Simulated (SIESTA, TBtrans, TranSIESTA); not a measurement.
# Green-function transport: 5 layers of LiF(001) between Ag(100) leads, part 2 of 6

Aim: the current through 5 layers of LiF(001) between Ag(100) leads as the bias grows, with the potential solved under bias. The current runs along the third cell vector; the first and last atoms are layers of the leads.

SIESTA 5.4.2, TranSIESTA 5.4.2 and TBtrans 5.4.2; PBEsol, numerical atomic orbitals (SZP), PseudoDojo norm-conserving files converted to PSML; Green functions with half-infinite leads (the session's first sound run).

So far. Step 2 (One principal layer of the lead): SIESTA lists orbital radii in bohr. The longest on the lead's atoms, 6.83 bohr, is 3.61 Å, so two such orbitals overlap up to 7.23 Å; the nearest atoms of layers two apart are 10.58 Å apart. The projectors of the pseudopotentials let the Hamiltonian reach a little farther than the overlap.

## (3) Self-consistent junction, 0 V

This step: PBEsol, numerical atomic orbitals (SZP), PseudoDojo norm-conserving files converted to PSML; open system by non-equilibrium Green functions (TranSIESTA 5.4.2).

The scattering region is made self-consistent with the leads attached; the density comes from a contour in the complex plane, and the charge is free to flow in or out.

DEV.fdf reads:

```
SystemLabel DEV
NumberOfAtoms 23
NumberOfSpecies 3
%block ChemicalSpeciesLabel
  1 47 Ag
  2 9 F
  3 3 Li
%endblock ChemicalSpeciesLabel
LatticeConstant 1.0 Ang
%block LatticeVectors
  2.934493 0.000000 0.000000
  0.000000 2.934493 0.000000
  0.000000 0.000000 38.500000
%endblock LatticeVectors
AtomicCoordinatesFormat Ang
%block AtomicCoordinatesAndAtomicSpecies
  0.000000 0.000000 1.037500 1
  1.467247 1.467247 3.112500 1
  0.000000 0.000000 5.187500 1
  1.467247 1.467247 7.262500 1
  0.000000 0.000000 9.337500 1
  1.467247 1.467247 11.412500 1
  1.467247 1.467247 14.112500 2
  0.000000 0.000000 14.112500 3
  0.000000 0.000000 16.162500 2
  1.467247 1.467247 16.162500 3
  1.467247 1.467247 18.212500 2
  0.000000 0.000000 18.212500 3
  0.000000 0.000000 20.262500 2
  1.467247 1.467247 20.262500 3
  1.467247 1.467247 22.312500 2
  0.000000 0.000000 22.312500 3
  1.467247 1.467247 25.012500 1
  0.000000 0.000000 27.087500 1
  1.467247 1.467247 29.162500 1
  0.000000 0.000000 31.237500 1
  1.467247 1.467247 33.312500 1
  0.000000 0.000000 35.387500 1
  1.467247 1.467247 37.462500 1
%endblock AtomicCoordinatesAndAtomicSpecies
XC.Functional GGA
XC.Authors PBEsol
PAO.BasisSize SZP
PAO.EnergyShift 0.01 Ry
PAO.SplitNorm 0.15
Mesh.Cutoff 300 Ry
ElectronicTemperature 300 K
Spin non-polarized
MaxSCFIterations 200
SCF.MustConverge true
SCF.DM.Tolerance 0.002
SCF.H.Tolerance 0.03 eV
TS.SCF.DM.Tolerance 0.0001
TS.SCF.H.Tolerance 2.205e-04 Ry
SCF.Mixer.Method Pulay
SCF.Mixer.Weight 0.05
SCF.Mixer.History 10
WriteMullikenPop 1
PAO.Polarization.NonPerturbative true
%block kgrid.MonkhorstPack
  10 0 0 0.0
  0 10 0 0.0
  0 0 2 0.0
%endblock kgrid.MonkhorstPack
%block TS.Elecs
  Left
  Right
%endblock TS.Elecs
%block TS.Elec.Left
  HS ELEC.TSHS
  DM-init bulk
  chemical-potential Left
  semi-inf-direction -A3
  electrode-position 1
  bulk true
  Eta 0.0001 eV
  Out-of-core true
  tbt.Out-of-core false
%endblock TS.Elec.Left
%block TS.Elec.Right
  HS ELEC.TSHS
  DM-init bulk
  chemical-potential Right
  semi-inf-direction +A3
  electrode-position end -1
  bulk true
  Eta 0.0001 eV
  Out-of-core true
  tbt.Out-of-core false
%endblock TS.Elec.Right
%block TS.ChemPots
  Left
  Right
%endblock TS.ChemPots
%block TS.ChemPot.Left
  mu V/2
  contour.eq
    begin
      C-Left
      T-Left
    end
%endblock TS.ChemPot.Left
%block TS.Contour.C-Left
  part circle
  from -110.0 eV + V/2 to -10 kT + V/2
  points 40
  method g-legendre
%endblock TS.Contour.C-Left
%block TS.Contour.T-Left
  part tail
  from prev to inf
  points 10
  method g-fermi
%endblock TS.Contour.T-Left
%block TS.ChemPot.Right
  mu -V/2
  contour.eq
    begin
      C-Right
      T-Right
    end
%endblock TS.ChemPot.Right
%block TS.Contour.C-Right
  part circle
  from -110.0 eV - V/2 to -10 kT - V/2
  points 40
  method g-legendre
%endblock TS.Contour.C-Right
%block TS.Contour.T-Right
  part tail
  from prev to inf
  points 10
  method g-fermi
%endblock TS.Contour.T-Right
TS.Elecs.Neglect.Principal true
TS.Contours.Eq.Pole 2.5 eV
%block TS.Contours.nEq
  neq
%endblock TS.Contours.nEq
%block TS.Contour.nEq.neq
  part line
  from -|V|/2 - 5 kT to |V|/2 + 5 kT
  delta 0.02 eV
  method mid-rule
%endblock TS.Contour.nEq.neq
Diag.ParallelOverK true
SaveElectrostaticPotential true
DM.UseSaveDM true
SolutionMethod transiesta
TS.Voltage 0 eV
TS.SCF.dQ.Converge false
TS.Contours.nEq.Eta 0.005 eV
```

The run is started by

```console
$ OMP_NUM_THREADS=1 mpirun -n 8 siesta DEV.fdf > main.scf0.out
```

The log of the run:

```text
[set-up: chosen lines alone; mixer, timer, moment and ruler lines and repeats of a warning are left out throughout]
                           *  WELCOME TO SIESTA  *
reinit: Reading from file DEV.fdf
reinit: System Label: DEV
Semicore shell(s) with  8 electrons included in the valence for Ag
Semicore shell(s) with  2 electrons included in the valence for Li
# WARNING: This information might be incomplete!
siesta: System type = bulk
initatomlists: Number of atoms, orbitals, and projectors:     23   239   339
redata: Spin configuration                          = none
redata: Mesh Cutoff                                 =   300.0000 Ry
redata: Max. number of SCF Iter                     =      200
Total number of electrons:   297.000000
siesta: k-grid: Number of k-points = 116
Electrode: Left has very few k-points in the semi-infinite direction, at least 20 is recommended.
ts: Voltage                                         =    0.0000 Volts
ts: Electronic temperature                          =  300.000000 K
ts: Solution method                                 =    BTD
ts:           >> Electrodes <<
ts: >> Left
ts:   Semi-infinite direction for electrode         = negative wrt. E3
ts:   Chemical shift                                =    0.000000 eV
ts:   Electronic temperature                        =  300.000000 K
ts:   Bulk H, S in electrode region                 =    T
ts: >> Right
ts:   Semi-infinite direction for electrode         = positive wrt. E3
ts:   Chemical shift                                =    0.000000 eV
ts:   Electronic temperature                        =  300.000000 K
ts:   Bulk H, S in electrode region                 =    T
ts:            >> Residual contour <<
ts:    Number of poles                              =   16
ts:          >> Equilibrium contour <<
 Left principal cell is perfect!
 Right principal cell is perfect!
Attempting to read DM, EDM from TSDE file... Failed...
Attempting to read DM from file... Failed...
transiesta: Initialization run using siesta
InitMesh: MESH = 32 x 32 x 432 = 442368
InitMesh: Mesh cutoff (required, used) =   300.000   328.652 Ry
[...]
iscf     Eharris(eV)        E_KS(eV)     FreeEng(eV)     dDmax    Ef(eV) dHmax(eV)
   scf:    1   -57070.959110   -58431.156417   -58431.171286  0.680253 -1.282432433.768454
   scf:    2   -25296.226570   -49025.222438   -49025.249832  1.455963  8.259914**********
   scf:    3   -57492.515406   -59008.789875   -59008.796356  1.559905 -1.767066131.464324
   scf:    4   -59106.035815   -59075.238228   -59075.251815  0.084723 -1.093051 50.088047
   scf:    5   -59094.943217   -59088.823493   -59088.840240  0.033774 -1.162069 10.645901
   scf:    6   -59096.802662   -59094.750421   -59094.764031  0.043842 -1.646690 22.942992
   scf:    7   -59092.602567   -59095.632034   -59095.641040  0.073468 -2.475706 43.322387
   scf:    8   -59097.422251   -59096.720922   -59096.730767  0.009260 -2.578263 41.505666
   scf:    9   -59105.524514   -59103.025322   -59103.036121  0.030033 -3.071102 10.076829
   scf:   10   -59103.694267   -59103.522513   -59103.532322  0.009299 -3.075387  1.913761
   scf:   11   -59103.481051   -59103.575859   -59103.584632  0.014033 -3.001816  1.516579
   scf:   12   -59103.418791   -59103.554876   -59103.564219  0.003323 -3.025701  3.544207
   scf:   13   -59103.519321   -59103.589361   -59103.599404  0.003293 -3.109676  1.496809
   scf:   14   -59103.610632   -59103.602799   -59103.612886  0.004239 -3.070988  0.960282
   scf:   15   -59103.599075   -59103.608930   -59103.618467  0.002809 -3.080557  0.945205
   scf:   16   -59103.612324   -59103.613562   -59103.623306  0.001853 -3.074969  0.330449
   scf:   17   -59103.614279   -59103.614221   -59103.623956  0.000705 -3.069816  0.090974
   scf:   18   -59103.612966   -59103.613898   -59103.623609  0.000615 -3.067045  0.316327
   scf:   19   -59103.614263   -59103.614099   -59103.623820  0.000100 -3.068231  0.219827
   scf:   20   -59103.614276   -59103.614279   -59103.624028  0.000260 -3.072644  0.029442
SCF Convergence by DM+H criterion
max |DM_out - DM_in|         :     0.0002597183
max |H_out - H_in|      (eV) :     0.0294421192
SCF cycle converged after 20 iterations
[...]
*  WELCOME TO TRANSIESTA  *
[...]
transiesta: Initializing bulk DM in electrodes.
[...]
transiesta: Charge distribution, target =    297.00000
Total charge                  [Q]  :    296.98380
Device                        [D]  :    144.46598
Left                          [E1] :    75.46058
Left                 / device [C1] :     0.51819
Right                         [E2] :    75.46058
Right                / device [C2] :     0.53905
Other                         [O]  :      0.53942
Excess charge                [dQ]  : -1.61969E-02
ts-q:         D        E1        C1        E2        C2         dQ
ts-q:   144.517    75.461     0.527    75.461     0.555  0.588E-01
[...]
iscf     Eharris(eV)        E_KS(eV)     FreeEng(eV)     dDmax    Ef(eV) dHmax(eV)
ts-scf:    1   -70111.280092   -70110.772020   -70110.772020  0.005586 -3.072644  2.388805
ts-q:   144.396    75.461     0.535    75.461     0.508 -0.101E+00
ts-scf:    2   -70106.584183   -70109.100865   -70109.100865  0.012916 -3.072644  8.648396
ts-q:   144.451    75.461     0.518    75.461     0.540 -0.299E-01
ts-scf:    3   -70110.446434   -70110.108121   -70110.108121  0.008229 -3.072644  1.308544
ts-q:   144.478    75.461     0.527    75.461     0.542  0.689E-02
ts-scf:    4   -70110.666998   -70110.409489   -70110.409489  0.002216 -3.072644  0.214324
ts-q:   144.473    75.461     0.526    75.461     0.541  0.472E-03
ts-scf:    5   -70110.332238   -70110.368505   -70110.368505  0.000379 -3.072644  0.106279
ts-q:   144.476    75.461     0.526    75.461     0.540  0.270E-02
ts-scf:    6   -70110.368918   -70110.369651   -70110.369651  0.000169 -3.072644  0.091061
ts-q:   144.477    75.461     0.526    75.461     0.539  0.177E-02
ts-scf:    7   -70110.327039   -70110.347995   -70110.347995  0.000506 -3.072644  0.059327
ts-q:   144.471    75.461     0.525    75.461     0.538 -0.496E-02
ts-scf:    8   -70110.282284   -70110.312882   -70110.312882  0.000330 -3.072644  0.219767
ts-q:   144.482    75.461     0.526    75.461     0.540  0.796E-02
ts-scf:    9   -70110.461893   -70110.393836   -70110.393836  0.000578 -3.072644  0.329902
ts-q:   144.473    75.461     0.526    75.461     0.538 -0.236E-02
ts-scf:   10   -70110.278868   -70110.332879   -70110.332879  0.000493 -3.072644  0.102992
ts-q:   144.468    75.461     0.525    75.461     0.539 -0.706E-02
ts-scf:   11   -70110.298436   -70110.314180   -70110.314180  0.000224 -3.072644  0.302059
ts-q:   144.475    75.461     0.526    75.461     0.539 -0.128E-03
ts-scf:   12   -70110.371343   -70110.345645   -70110.345645  0.000299 -3.072644  0.002928
ts-q:   144.475    75.461     0.526    75.461     0.539 -0.309E-03
ts-scf:   13   -70110.344787   -70110.345147   -70110.345147  0.000045 -3.072644  0.019642
ts-q:   144.475    75.461     0.526    75.461     0.539 -0.943E-04
ts-scf:   14   -70110.345937   -70110.345627   -70110.345627  0.000022 -3.072644  0.001651
SCF Convergence by DM+H criterion
max |DM_out - DM_in|         :     0.0000224541
max |H_out - H_in|      (eV) :     0.0016512524
     Q(TS) - Q(dev)          :    -0.0000942641
SCF cycle converged after 14 iterations
[...]
siesta: E_KS(eV) =           -59103.5576
[...]
Max    0.650330    constrained
[...]
Max    0.650330    constrained
[...]
transiesta: Charge distribution, target =    297.00000
Total charge                  [Q]  :    296.99991
Device                        [D]  :    144.47497
Left                          [E1] :    75.46058
Left                 / device [C1] :     0.52555
Right                         [E2] :    75.46058
Right                / device [C2] :     0.53881
Other                         [O]  :      0.53942
Excess charge                [dQ]  : -9.42641E-05
[...]
siesta: Final energy (eV):
siesta:  Band Struct. =   -9076.318688
siesta:       Kinetic =   21573.226426
siesta:       Hartree =   61862.757758
siesta:         Edftu =       0.000000
siesta:       Eso     =       0.000000
siesta:    Ext. field =       0.000000
siesta:         Exch. =   -8540.420337
siesta:         Corr. =    -549.587435
siesta:     Bulk bias =       0.000000
siesta:   Exch.-corr. =   -9090.007772
siesta:  Ion-electron = -146417.595793
siesta:       Ion-ion =   12968.061763
siesta:       Ekinion =       0.000000
siesta: D3 dispersion =       0.000000
siesta:         Total =  -59103.557619
ts:         E-dN  =       0.000000
ts:     Band Stru =   -4093.611212
ts:       Kinetic =   10116.685767
ts:      Ion-elec = -145967.843143
ts:         Total =  -70110.345627
siesta:         Fermi =      -3.072644
siesta: Atomic forces (eV/Ang):
siesta:      1    0.000001    0.000001   -0.000564
siesta:      2   -0.000001   -0.000001    0.001678
siesta:      3    0.000001    0.000001   -0.059469
siesta:      4   -0.000001   -0.000001   -0.061541
siesta:      5    0.000001    0.000001    0.235886
siesta:      6   -0.000001   -0.000001   -0.648973
siesta:      7   -0.000001   -0.000001    0.158518
siesta:      8    0.000000    0.000000    0.060710
siesta:      9    0.000001    0.000001    0.052050
siesta:     10   -0.000000   -0.000000    0.078026
siesta:     11    0.000011    0.000011    0.003369
siesta:     12    0.000000    0.000000    0.000103
siesta:     13    0.000001    0.000001   -0.045175
siesta:     14   -0.000000   -0.000001   -0.076792
siesta:     15   -0.000001   -0.000001   -0.152986
siesta:     16    0.000000    0.000000   -0.060130
siesta:     17   -0.000001   -0.000001    0.650330
siesta:     18    0.000001    0.000001   -0.157577
siesta:     19   -0.000002   -0.000002    0.026527
siesta:     20    0.000001    0.000001   -0.002182
siesta:     21   -0.000001   -0.000001    0.017860
siesta:     22    0.000001    0.000001   -0.000313
siesta:     23   -0.000002   -0.000002    0.000605
siesta: ----------------------------------------
siesta:    Tot    0.000008    0.000008    0.019960
[...]
WARNING: BASIS_ENTHALPY and BASIS_HARRIS_ENTHALPY files are deprecated. They will be removed in future releases.
[...]
Mulliken Atomic Populations:
Atom #   charge [q] valence [e]  Species
     1    -0.000000   19.000000  Ag
     2    -0.000000   19.000000  Ag
     3     0.000482   18.999518  Ag
     4     0.006452   18.993548  Ag
     5    -0.043471   19.043471  Ag
     6     0.068547   18.931453  Ag
     7    -0.299185    7.299185  F
     8     0.268670    2.731330  Li
     9    -0.331094    7.331094  F
    10     0.330850    2.669150  Li
    11    -0.331653    7.331653  F
    12     0.329236    2.670764  Li
    13    -0.331092    7.331092  F
    14     0.330877    2.669123  Li
    15    -0.299179    7.299179  F
    16     0.268737    2.731263  Li
    17     0.068450   18.931550  Ag
    18    -0.032670   19.032670  Ag
    19    -0.004170   19.004170  Ag
    20     0.000327   18.999673  Ag
    21    -0.000021   19.000021  Ag
    22     0.000000   19.000000  Ag
    23     0.000000   19.000000  Ag
--------------------
 Total     0.000094
[...]
Job completed
Job completed
```

It took 68 s on 8 MPI ranks of AMD EPYC 7B13 (Zen 3), shared host; peak memory 1.8 GiB.

Numbers from this step:

```yaml
orbitals: 239
excess_charge_of_the_open_region: -9.43e-5 e
```

The open region is not held to a fixed charge; it ends 9.4e-5 electron under neutrality, which is small.

(Part 2 of 6 ends here.)

[Logs are printed without paths, hosts, clocks, repeated set-up lines and the standing remarks that a program may print on its own settings, such as how far it seeks lower states.]

[Hosts, paths, dates, database ids (printed as entryN), source tags and the programs' standing remarks are cut or masked in the printed files.]

[The hand estimate by Mott's formula is printed only where it lies within 25 % of the full integral.]
